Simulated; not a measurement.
# 2H-MoS2 on NbN(111): work function and capacitance

Wanted: Δφ, ε and EOT of 2H-MoS2 on NbN(111).

Program: an electronic-structure code. Level of theory: plane-wave DFT, PBE-D3(BJ), built-in PAW. Results are calculated unless marked as measured.

## Step 1: Set-up

The cell holds 7 atoms: 4 Nb and 3 N. Cell: a = 3.180 Å, b = 3.180 Å, c = 25.458 Å, α = 90.0°, β = 90.0°, γ = 120.0°. Vacuum lies along c.

## Step 2: The bare metal

The metal alone, strained to the film's lattice, gives the work function from which the change is counted. The dipole correction removes the false field that a one-sided slab makes across the periodic vacuum, so each face gets a flat vacuum level of its own.

input.yaml reads:

```yaml
crystal:
  lattice:
    - [3.18, 0.0, 0.0]
    - [-1.59, 2.753960784, 0.0]
    - [0.0, 0.0, 25.4583553212]
  atoms:
    - { symbol: Nb, position: [0.66666667, 0.33333333, 0.3535185163] }
    - { symbol: "N", position: [0.0, 0.0, 0.4023456775] }
    - { symbol: Nb, position: [0.33333333, 0.66666667, 0.4511728388] }
    - { symbol: "N", position: [0.66666667, 0.33333333, 0.5] }
    - { symbol: Nb, position: [0.0, 0.0, 0.5488271612] }
    - { symbol: "N", position: [0.33333333, 0.66666667, 0.5976543225] }
    - { symbol: Nb, position: [0.66666667, 0.33333333, 0.6464814837] }
kpoints:
  mp_grid: { grid: [12, 12, 1] }
hamiltonian:
  xc: pbe
  dispersion: d3bj
scf:
  occupations: { method: fermi_dirac, width: 0.1 }
  convergence: { dr2_threshold: 1.0e-09 }
efield:
  axis: 3
  dipole_correction: true
  ramp_position: 0.97
  ramp_width: 0.06
relax:
  f_tol: 0.005
  max_steps: 90
  constraints: [{ sites: [0, 1, 2] }]
output:
  write_potential: true
  write_density: true
  volumetric_format: npy
```

Run with:

```sh
> dft run input.yaml --threads 4 --pin off --max-ram 8192MiB --backend cpu --events-out ev --progress --plain --runs-dir out
```

Numbers of over 12 decimals in the logs are rounded to 6 here.

Log:

```text
Engine: dft, x86_64-unknown-linux-gnu
Pseudopotentials: kind: paw
Pseudopotential: Nb, paw, valence charge 13, recommended cutoff 420 eV (normal), Nb.paw
Pseudopotential: N, paw, valence charge 5, recommended cutoff 420 eV (normal), N.paw
Functional definition: PBE
  parameter kappa = 0.804
  parameter beta = 0.066725
  exchange = pbe_x(kappa = kappa, mu = beta*pi^2/3)
  correlation = pbe_c(beta = beta)
Crystal: 7 atoms, lattice volume = 222.954 Å³
Basis set: ecut = 420 eV, 4381 PW (Γ), exchange–correlation on 48×48×360 points (8 copies of the dense FFT grid, shifted against one another)
Bands: 41, of which v1, the nominal top of the filled ones, is band 34 counted from 1 (33 counted from 0)
Symmetry: 6 space group operations
k-points: 19 of 144 (time reversal used)
Non-local potential: Nb, projectors of the file, l = 0: 3, l = 1: 2, l = 2: 2, l = 3: 1
Non-local potential: N, projectors of the file, l = 0: 2, l = 1: 2, l = 2: 1
PAW form: soft (Blöchl's): semilocal exchange-correlation on the pseudo side does not see the compensation charge
PAW one-centre angular grid: Nb, 590 points (default); XC on 64 Gauss nodes
PAW one-centre angular grid: N, 110 points (default); XC on 64 Gauss nodes
Initial density: superposition of atomic densities (neutral atoms: chi_scale 0, normalization atom), corrected by the library's trained network
Initial wavefunctions: pseudopotential atomic-orbital guess
Functional: x = pbe(κ = 0.804, μ = 0.219515), c = pbe(β = 0.066725)
SCF iter   1: F=—  HF=-19367.057932 eV  |F-HF|=—  |Δ(HF+E_count)|=         —  Δρ=6.71e-3  dr2=1.01e0  ethr=1.77e-3  p=0.000 e·Å  D=1.41e-13 V/Å  ΔV_dip=-0.00 eV  dr2_dipole=2.10e-7  V_vac-E_F(+/−)=4.90/4.90 eV  ⟨swp⟩=7.1  Hψ=3661  notcnv=0
efield: sawtooth ramp at fractional position 0.9700 (set: `efield.ramp_position`, or a place that a band, a saddle search or an elastic batch's reference lends), width 0.0600; the density the first Hamiltonian is built on has a dipole p = 0.000 e·Å; the dipole correction subtracts the counter field D = 1.41e-13 V/Å, which shifts the + side's vacuum level by -0.00 eV against the − side's; the planar-averaged density in the ramp window peaks in size at 3.3e-5 e/Å³
preconditioner: auto → LDOS  [metal: Δε(μ)=0.060 eV  Ē_g=7.471 eV  σ=0.100 eV  W_gap=0.15  n_scr=18 (ndim 8)  ℏωp=14.7 eV  f_vac=0.545  D(μ)=6.10/eV (n_scr^D=18)  β→1.0]
SCF iter   2: F=—  HF=-19367.015629 eV  |F-HF|=—  |Δ(HF+E_count)|=   4.23e-2  Δρ=1.60e-3  dr2=2.02e-2  ethr=1.51e-3  p=0.000 e·Å  D=9.30e-6 V/Å  ΔV_dip=-0.00 eV  dr2_dipole=5.37e-8  V_vac-E_F(+/−)=4.81/4.81 eV  ⟨swp⟩=1.2  Hψ=938  notcnv=0
SCF iter   3: F=—  HF=-19367.014853 eV  |F-HF|=—  |Δ(HF+E_count)|=   7.76e-4  Δρ=8.32e-4  dr2=2.48e-3  ethr=3.02e-5  p=0.000 e·Å  D=4.01e-6 V/Å  ΔV_dip=-0.00 eV  dr2_dipole=9.45e-10  V_vac-E_F(+/−)=4.80/4.80 eV  ⟨swp⟩=3.5  Hψ=1570  notcnv=0
SCF iter   4: F=—  HF=-19367.014528 eV  |F-HF|=—  |Δ(HF+E_count)|=   3.25e-4  Δρ=2.11e-4  dr2=1.15e-4  ethr=3.69e-6  p=0.000 e·Å  D=1.10e-6 V/Å  ΔV_dip=-0.00 eV  dr2_dipole=2.58e-9  V_vac-E_F(+/−)=4.79/4.79 eV  ⟨swp⟩=2.3  Hψ=1376  notcnv=0
SCF iter   5: F=—  HF=-19367.014495 eV  |F-HF|=—  |Δ(HF+E_count)|=   3.33e-5  Δρ=5.10e-5  dr2=8.03e-6  ethr=1.71e-7  p=0.000 e·Å  D=4.83e-7 V/Å  ΔV_dip=-0.00 eV  dr2_dipole=1.69e-10  V_vac-E_F(+/−)=4.79/4.79 eV  ⟨swp⟩=3.1  Hψ=1678  notcnv=0
SCF iter   6: F=—  HF=-19367.014497 eV  |F-HF|=—  |Δ(HF+E_count)|=   2.57e-6  Δρ=1.57e-5  dr2=1.18e-6  ethr=1.20e-8  p=-0.000 e·Å  D=-1.66e-7 V/Å  ΔV_dip=0.00 eV  dr2_dipole=6.38e-11  V_vac-E_F(+/−)=4.79/4.79 eV  ⟨swp⟩=2.0  Hψ=1374  notcnv=0
SCF iter   7: F=—  HF=-19367.014312 eV  |F-HF|=—  |Δ(HF+E_count)|=   1.85e-4  Δρ=4.94e-6  dr2=1.24e-7  ethr=1.77e-9  p=-0.000 e·Å  D=-6.46e-8 V/Å  ΔV_dip=0.00 eV  dr2_dipole=3.11e-12  V_vac-E_F(+/−)=4.79/4.79 eV  ⟨swp⟩=3.5  Hψ=1577  notcnv=0
SCF iter   8: F=—  HF=-19367.014312 eV  |F-HF|=—  |Δ(HF+E_count)|=   3.94e-8  Δρ=2.22e-6  dr2=2.59e-8  ethr=1.85e-10  p=-0.000 e·Å  D=-2.80e-8 V/Å  ΔV_dip=0.00 eV  dr2_dipole=1.07e-13  V_vac-E_F(+/−)=4.79/4.79 eV  ⟨swp⟩=2.7  Hψ=1480  notcnv=0
SCF iter   9: F=—  HF=-19367.014312 eV  |F-HF|=—  |Δ(HF+E_count)|=  4.80e-10  Δρ=6.46e-7  dr2=1.15e-9  ethr=3.86e-11  p=-0.000 e·Å  D=-5.14e-9 V/Å  ΔV_dip=0.00 eV  dr2_dipole=1.71e-13  V_vac-E_F(+/−)=4.79/4.79 eV  ⟨swp⟩=2.9  Hψ=1483  notcnv=0
SCF iter  10: F=-19367.014312 eV  HF=-19367.014312 eV  |F-HF|=2.07e-10  |Δ(HF+E_count)|=   8.45e-9  Δρ=1.28e-7  dr2=3.58e-11  ethr=1.49e-12  p=0.000 e·Å  D=1.40e-9 V/Å  ΔV_dip=-0.00 eV  dr2_dipole=4.84e-16  V_vac-E_F(+/−)=4.79/4.79 eV  ⟨swp⟩=9.8  Hψ=5253  notcnv=0
SCF 1 converged in 10 iterations: F = -19367.014312 eV  dr2 = 3.58e-11
  greatest PAW one-centre occupation: 0.998 electrons in one spin orbital (limit 2), on the Nb atom at site 4 (counted from 0), in its partial waves of l = 0
relax step   1: F+E_penalty+E_count = -19367.01431210 eV  Δ(F+E_penalty+E_count) = +0.000e0 eV  max|allowed force component| = 1.262e0 eV/Å  Δτ_max = 0.0000 Å  (10 SCF iters, accepted)
Initial density: handed on by an earlier stage of this run
Initial wavefunctions: those handed on with the density
iter 1 solved again at ethr=5.61e-4 eV; its pass at ethr=3.10e-3 eV (dr2=3.76e-1 eV) is discarded
SCF iter   1: F=—  HF=-19367.164156 eV  |F-HF|=—  |Δ(HF+E_count)|=         —  Δρ=6.77e-3  dr2=4.19e-1  ethr=5.61e-4  p=0.000 e·Å  D=4.97e-8 V/Å  ΔV_dip=-0.00 eV  dr2_dipole=3.40e-2  V_vac-E_F(+/−)=4.76/4.76 eV  ⟨swp⟩=1.9  Hψ=2805  notcnv=0
efield: sawtooth ramp at fractional position 0.9700 (set: `efield.ramp_position`, or a place that a band, a saddle search or an elastic batch's reference lends), width 0.0600; the density the first Hamiltonian is built on has a dipole p = 0.000 e·Å; the dipole correction subtracts the counter field D = 4.97e-8 V/Å, which shifts the + side's vacuum level by -0.00 eV against the − side's; the planar-averaged density in the ramp window peaks in size at 4.9e-7 e/Å³
eigensolver tolerance schedule calibrated: the retry pair's looser diagonalisation under-reported the residual by θ = 0.10 (0.14/decade); ethr = c·dr2/N_el runs at the constant in force after the calibration composes with the one it found (an armed cap, an earlier calibration), c = 5.2e-2
preconditioner: auto → LDOS  [metal: Δε(μ)=0.059 eV  Ē_g=7.660 eV  σ=0.100 eV  W_gap=0.15  n_scr=18 (ndim 8)  ℏωp=14.7 eV  f_vac=0.549  D(μ)=6.58/eV (n_scr^D=36)  β→1.0]
[...]
SCF iter   9: F=—  HF=-19367.151543 eV  |F-HF|=—  |Δ(HF+E_count)|=  7.02e-10  Δρ=1.66e-6  dr2=1.42e-8  ethr=1.83e-10  p=0.002 e·Å  D=1.53e-3 V/Å  ΔV_dip=-0.04 eV  dr2_dipole=8.69e-10  V_vac-E_F(+/−)=4.76/4.80 eV  ⟨swp⟩=2.5  Hψ=1506  notcnv=0
SCF iter  10: F=—  HF=-19367.151543 eV  |F-HF|=—  |Δ(HF+E_count)|=   9.96e-9  Δρ=7.87e-7  dr2=2.06e-9  ethr=2.12e-11  p=0.002 e·Å  D=1.55e-3 V/Å  ΔV_dip=-0.04 eV  dr2_dipole=3.94e-14  V_vac-E_F(+/−)=4.76/4.80 eV  ⟨swp⟩=3.3  Hψ=1839  notcnv=0
SCF iter  11: F=-19367.151543 eV  HF=-19367.151543 eV  |F-HF|=1.46e-11  |Δ(HF+E_count)|=  4.80e-10  Δρ=2.01e-7  dr2=1.09e-10  ethr=1.49e-12  p=0.002 e·Å  D=1.55e-3 V/Å  ΔV_dip=-0.04 eV  dr2_dipole=3.37e-12  V_vac-E_F(+/−)=4.76/4.80 eV  ⟨swp⟩=9.8  Hψ=5445  notcnv=0
SCF 3 converged in 11 iterations: F = -19367.151543 eV  dr2 = 1.09e-10
relax step   3: F+E_penalty+E_count = -19367.15154264 eV  Δ(F+E_penalty+E_count) = -1.174e-2 eV  max|allowed force component| = 6.419e-1 eV/Å  Δτ_max = 0.1620 Å  (11 SCF iters, accepted)
[...]
relax step   4: F+E_penalty+E_count = -19367.17473016 eV  Δ(F+E_penalty+E_count) = -2.319e-2 eV  max|allowed force component| = 2.822e-1 eV/Å  Δτ_max = 0.1227 Å  (10 SCF iters, accepted)
[...]
relax step   5: F+E_penalty+E_count = -19367.18122078 eV  Δ(F+E_penalty+E_count) = -6.491e-3 eV  max|allowed force component| = 2.505e-2 eV/Å  Δτ_max = 0.0512 Å  (9 SCF iters, accepted)
SCF iter   1: F=—  HF=-19367.181491 eV  |F-HF|=—  |Δ(HF+E_count)|=         —  Δρ=2.39e-4  dr2=9.68e-4  ethr=1.49e-5  p=0.001 e·Å  D=7.91e-4 V/Å  ΔV_dip=-0.02 eV  dr2_dipole=2.79e-4  V_vac-E_F(+/−)=4.77/4.79 eV  ⟨swp⟩=1.4  Hψ=1110  notcnv=0
efield: sawtooth ramp at fractional position 0.9700 (set: `efield.ramp_position`, or a place that a band, a saddle search or an elastic batch's reference lends), width 0.0600; the density the first Hamiltonian is built on has a dipole p = 0.001 e·Å; the dipole correction subtracts the counter field D = 7.91e-4 V/Å, which shifts the + side's vacuum level by -0.02 eV against the − side's; the planar-averaged density in the ramp window peaks in size at 3.3e-7 e/Å³
preconditioner: auto → LDOS  [metal: Δε(μ)=0.026 eV  Ē_g=7.669 eV  σ=0.100 eV  W_gap=0.06  n_scr=18 (ndim 8)  ℏωp=14.7 eV  f_vac=0.547  D(μ)=6.03/eV (n_scr^D=16)  β→1.0]
SCF iter   2: F=—  HF=-19367.181474 eV  |F-HF|=—  |Δ(HF+E_count)|=   1.65e-5  Δρ=8.57e-5  dr2=4.03e-5  ethr=1.44e-6  p=0.001 e·Å  D=7.57e-4 V/Å  ΔV_dip=-0.02 eV  dr2_dipole=1.14e-5  V_vac-E_F(+/−)=4.77/4.79 eV  ⟨swp⟩=1.4  Hψ=950  notcnv=0
SCF iter   3: F=—  HF=-19367.181463 eV  |F-HF|=—  |Δ(HF+E_count)|=   1.14e-5  Δρ=5.34e-5  dr2=8.25e-6  ethr=6.02e-8  p=0.001 e·Å  D=8.00e-4 V/Å  ΔV_dip=-0.02 eV  dr2_dipole=5.76e-8  V_vac-E_F(+/−)=4.77/4.79 eV  ⟨swp⟩=3.0  Hψ=1499  notcnv=0
SCF iter   4: F=—  HF=-19367.181462 eV  |F-HF|=—  |Δ(HF+E_count)|=   3.82e-7  Δρ=6.34e-6  dr2=2.69e-7  ethr=1.23e-8  p=0.001 e·Å  D=7.73e-4 V/Å  ΔV_dip=-0.02 eV  dr2_dipole=2.24e-8  V_vac-E_F(+/−)=4.77/4.79 eV  ⟨swp⟩=2.3  Hψ=1361  notcnv=0
SCF iter   5: F=—  HF=-19367.181278 eV  |F-HF|=—  |Δ(HF+E_count)|=   1.84e-4  Δρ=2.42e-6  dr2=2.35e-8  ethr=4.02e-10  p=0.001 e·Å  D=7.61e-4 V/Å  ΔV_dip=-0.02 eV  dr2_dipole=9.54e-10  V_vac-E_F(+/−)=4.77/4.79 eV  ⟨swp⟩=3.1  Hψ=1512  notcnv=0
SCF iter   6: F=—  HF=-19367.181278 eV  |F-HF|=—  |Δ(HF+E_count)|=   8.08e-9  Δρ=5.88e-7  dr2=1.70e-9  ethr=3.51e-11  p=0.001 e·Å  D=7.53e-4 V/Å  ΔV_dip=-0.02 eV  dr2_dipole=1.43e-10  V_vac-E_F(+/−)=4.77/4.79 eV  ⟨swp⟩=2.8  Hψ=1323  notcnv=0
SCF iter   7: F=-19367.181278 eV  HF=-19367.181278 eV  |F-HF|=7.28e-12  |Δ(HF+E_count)|=  9.09e-11  Δρ=2.16e-7  dr2=3.97e-10  ethr=1.49e-12  p=0.001 e·Å  D=7.49e-4 V/Å  ΔV_dip=-0.02 eV  dr2_dipole=1.04e-11  V_vac-E_F(+/−)=4.77/4.79 eV  ⟨swp⟩=10.1  Hψ=5580  notcnv=0
SCF 6 converged in 7 iterations: F = -19367.181278 eV  dr2 = 3.97e-10
relax step   6: F+E_penalty+E_count = -19367.18127840 eV  Δ(F+E_penalty+E_count) = -5.763e-5 eV  max|allowed force component| = 2.175e-3 eV/Å  Δτ_max = 0.0034 Å  (7 SCF iters, accepted)
NSCF: frozen V_eff on 19 k-points
the band table was solved once a step of the walk had ended and its energy, with any forces and stress, was formed, with the checks that follow a solve (3793 applications of the Hamiltonian). They found nothing against the state; the energy, forces and stress were not computed again (output.eigenvalues in the input reference)
WARN: The output density's exchange-correlation potential varies sharply where the density is thin. Do not read a vacuum level from v_tot or v_xc, or from such a field of the output density. On a cell that repeats whose density bears no net charge and no dipole along the vacuum's axis use v_es (v_loc + v_h of the components); under efield.dipole_correction with no amplitude use v_es + v_field, which holds any externa [...]
SCF converged after 7 iterations
Free energy (F): -19367.181278 eV
Harris-Foulkes:  -19367.181278 eV  (|F-HF|=7.28e-12)
Internal energy: -19366.989152 eV  (E = F + TS)
E sigma→0 (E₀):  -19367.085215 eV
Entropy (-TS):   -0.192126 eV (-27.447 meV/atom)
Fermi energy:    4.465063 eV
Dipole field:    D = 0.000753 V/Å  (p = 0.000927 e·Å, saw-weighted, corrected)
Work function:   Φ+ = 4.7728 eV   Φ− = 4.7919 eV
Levels:          The Fermi level and band energies are counted from a zero that moves with the ramp; work functions are not
--- Per-component energies (eV) ---
  E_band       = -1145.601663
  E_kinetic    = 1966.516422
  E_local      = -83549.575279  (includes V_loc(G=0)·N_el)
  E_nonlocal   = 611.762096
  E_hartree    = 40694.421821
  E_xc         = -881.020752
  E_vxc        = -1079.404597  (∫ρ·V_xc dr)
  E_paw        = -12673.013096  (= ΣΔE_a)
  E_vpaw       = -483.746198  (= ΣTr[D̂ρ^β])
  E_aug_tail   = 0.000298  (compensation charges beyond the density's cutoff)
  E_efield     = 0.000000  (sawtooth field / dipole correction)
  E_vefield    = -0.000276  (∫n·V_field dr)
  E_ewald      = 34466.745276
  E_disp       = -2.825938  (pairwise vdW)
  E_smearing   = -0.192126  (= −TS)
  E_closure    = -0.000000  (closes the sum)
  Σ components = -19367.181278   (vs F -19367.181278, Δ=0.00e0)
--- Forces (eV/Å), atoms counted from 1 ---
  atom   1  Nb     0.00000000     0.00000000     1.95034668
  atom   2  N     -0.00000000    -0.00000000    -0.90607884
  atom   3  Nb    -0.00000000    -0.00000000    -1.04660754
  atom   4  N      0.00000000     0.00000000     0.00060826
  atom   5  Nb     0.00000000     0.00000000    -0.00121686
  atom   6  N      0.00000000     0.00000000     0.00217485
  atom   7  Nb     0.00000000    -0.00000000     0.00078332
  max |Σ_I F_I| component: 9.86e-6 eV/Å
--- Band table (eV; the first three rows and the last of 19) ---
  k-point 0: bands = [... 30 lower, 2.8804, 3.5203, 3.6352, 3.6404, 3.6404, 3.9624, 4.6486, 4.6486, ... 3 higher]
  k-point 1: bands = [... 30 lower, 2.9248, 3.2855, 3.6080, 3.7370, 3.7647, 4.0613, 4.7534, 4.8205, ... 3 higher]
  k-point 2: bands = [... 30 lower, 3.1560, 3.2602, 3.4701, 4.0539, 4.0970, 4.2477, 4.9200, 5.0013, ... 3 higher]
  k-point 18: bands = [... 30 lower, 3.3534, 3.5210, 3.5628, 4.7875, 4.8246, 4.8675, 5.8653, 5.9954, ... 3 higher]
--- Relaxed structure (6 steps of the walk, 6 accepted, 0 SCFs on fresh bases) ---
  F+E_penalty+E_count = -19367.18127840 eV   max|allowed force component| = 2.175e-3 eV/Å
  atoms:
    - { symbol: Nb, position: [0.666667, 0.333333, 0.353519] }
    - { symbol: N, position: [5.211250928537752e-17, 5.286776313154903e-17, 0.4023456775] }
    - { symbol: Nb, position: [0.333333, 0.666667, 0.451173] }
    - { symbol: N, position: [0.666667, 0.333333, 0.501181] }
    - { symbol: Nb, position: [5.767346924721706e-17, 5.427059295321746e-17, 0.552928] }
    - { symbol: N, position: [0.333333, 0.666667, 0.601167] }
    - { symbol: Nb, position: [0.666667, 0.333333, 0.641685] }
```

Wall time 20 s (4 threads of Intel Xeon 6975P-C (Granite Rapids), shared host); peak memory 0.64 GiB; 68 s of CPU time.

This run has no spin polarisation although its electron count is odd.

Step by step:

| step | energy less that of the first step (eV) | largest force component (eV/Å) |
| --- | --- | --- |
| 1 | 0.0000 | 1.2619 |
| 2 | -0.1255 | 0.5475 |
| 3 | -0.1372 | 0.6419 |
| 4 | -0.1604 | 0.2822 |
| 5 | -0.1669 | 0.0250 |
| 6 | -0.1670 | 0.0022 |

Forces are held to the 6 operations that the run works with; a distortion that breaks them can't arise in this run.

The atoms that moved most (Å):

| atom | dx | dy | dz | length |
| --- | --- | --- | --- | --- |
| Nb7 | 0.000 | 0.000 | -0.122 | 0.122 |
| Nb5 | 0.000 | 0.000 | 0.104 | 0.104 |
| N6 | 0.000 | 0.000 | 0.089 | 0.089 |
| N4 | 0.000 | 0.000 | 0.030 | 0.030 |

Numbers from this step:

| Item | Value |
| --- | --- |
| energy at zero smearing | -19367.0852 eV |
| work function, upper face | 4.773 eV |
| dipole along the normal | 9.27e-4 e·Å |

Running mean over 2.486 and then 6.263 Å of the planar mean; the ramp of the sawtooth is left out. Electron's electrostatic potential energy less the Fermi level against z:

| z (Å) | electron's electrostatic potential energy less the Fermi level (eV) |
| --- | --- |
| 3.0 | 4.77 |
| 3.5 | 4.73 |
| 4.0 | 4.62 |
| 4.5 | 4.28 |
| 5.0 | 3.59 |
| 5.5 | 2.58 |
| 6.0 | 1.36 |
| 6.5 | -0.0109 |
| 7.0 | -1.44 |
| 7.5 | -2.89 |
| 8.0 | -4.36 |
| 8.5 | -5.82 |
| 9.0 | -7.27 |
| 9.5 | -8.67 |
| 10.0 | -10.0 |
| 10.5 | -11.2 |
| 11.0 | -12.2 |
| 11.5 | -12.8 |
| 12.0 | -13.3 |
| 12.5 | -13.6 |
| 13.0 | -13.7 |
| 13.5 | -13.5 |
| 14.0 | -13.2 |
| 14.5 | -12.5 |
| 15.0 | -11.4 |
| 15.5 | -10.1 |
| 16.0 | -8.73 |
| 16.5 | -7.33 |
| 17.0 | -5.89 |
| 17.5 | -4.42 |
| 18.0 | -2.89 |
| 18.5 | -1.29 |
| 19.0 | 0.253 |
| 19.5 | 1.67 |
| 20.0 | 2.88 |
| 20.5 | 3.82 |
| 21.0 | 4.40 |
| 21.5 | 4.65 |
| 22.0 | 4.73 |

The relaxation took 6 steps and lowered the energy by 0.17 eV; the largest force on the free atoms ends at 0.0022 eV/Å.

The work function of the upper face is 4.77 eV.

[end of part 1 of 6]

[Logs are printed without paths, hosts, clocks, repeated set-up lines and the standing remarks that a program may print on its own settings, such as how far it seeks lower states.]

[Hosts, paths, dates, database ids (printed as entryN), source tags and the programs' standing remarks are cut or masked in the printed files.]

[Maps of the electrostatic potential energy from the program leave out the sawtooth potential of an applied field or a dipole correction, so their vacuum need not be flat; planar profiles and work functions include it.]
